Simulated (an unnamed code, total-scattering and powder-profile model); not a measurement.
**Reading a pair distribution function**

The sample is crystalline VP2Rh. G(r) = 4πr[ρ(r) − ρ₀] is calculated in real space: each pair gives a Gaussian of variance (Ui + Uj)(1 − δ₂/r² + Qbroad²r²) and weight bi bj/⟨b⟩², damped by exp(−(Qdamp r)²/2) and cut at Qmax. Settings: neutron weights, Uiso Rh 0.0089, V 0.0104, P 0.0139 Å², Qmax 8 Å⁻¹, Qdamp 0.01 Å⁻¹, Qbroad 0.01 Å⁻¹, δ₂ 0 Å², r up to 8.0 Å.

r in Å, G in Å⁻²: 1.00 -1.0, 1.20 -1.3, 1.40 -1.1, 1.60 -1.2, 1.80 -2.1, 2.00 -1.6, 2.20 1.5, 2.40 3.2, 2.60 0.3, 2.80 -3.3, 3.00 -1.5, 3.20 3.7, 3.40 4.8, 3.60 0.8, 3.80 -2.0, 4.00 -1.5, 4.20 -1.4, 4.40 -2.6, 4.60 -1.8, 4.80 0.6, 5.00 0.2, 5.20 -2.0, 5.40 -0.3, 5.60 4.1, 5.80 3.9, 6.00 -1.6, 6.20 -4.2, 6.40 0.0, 6.60 4.6, 6.80 3.6, 7.00 -0.7, 7.20 -3.1, 7.40 -3.3, 7.60 -2.6, 7.80 -1.0, 8.00 0.7

**Question.** Assign the peaks at low r and give the coordination.

| maximum (Å) | G (Å⁻²) | heaviest pairs near it |
| --- | --- | --- |
| 2.38 | 3.2 | Rh–P 2.381 Å, 6 per Rh on average |
| 3.33 | 5.2 | P–P 3.317 to 3.417 Å, 9 per P on average; Rh–Rh 3.317 Å, 6 per Rh on average |
| 4.11 | -1.2 | Rh–P 4.083 Å, 6 per Rh on average |

Weights bi bj/⟨b⟩² an atom pair: Rh–Rh 2.23, Rh–V -0.14, Rh–P 1.94, V–V 0.01, V–P -0.13, P–P 1.70.

Pairs of V with the other elements have negative weight and lower G where they fall. Further pairs under 3.3 Å, not among the heaviest above: V–P 2.398 Å, 6 per V; Rh–V 2.858 Å, 2 per Rh.

Some elements scatter nearly alike (Rh and P), so their split among the neighbours comes from the model, not from G(r).

Below the shortest distance G follows −4πρ₀r with ρ₀ = 0.0734 Å⁻³, a slope of -0.923 Å⁻³. The cut at Qmax adds ripples of period 2π/Qmax = 0.79 Å.

The structure:

Space group P-3m1 (no. 164), a = 3.3171 Å, c = 5.7168 Å.

| site | atom | x | y | z |
| --- | --- | --- | --- | --- |
| 1b | Rh | 0 | 0 | 1/2 |
| 1a | V | 0 | 0 | 0 |
| 2d | P | 1/3 | 2/3 | 0.7475 |

The structure is made up (other elements in a known structure type) and was relaxed with DFT (PBEsol) in that symmetry; it need not be stable.

Measured cost: 19 s on 4 threads of Arm Neoverse V1, shared host (unnamed code, cell relaxation, PBEsol, spin-polarised, VP2Rh, 4 atoms, k-mesh 9×9×5, cutoff 420 eV).

[A formula made up here can match a known compound.]
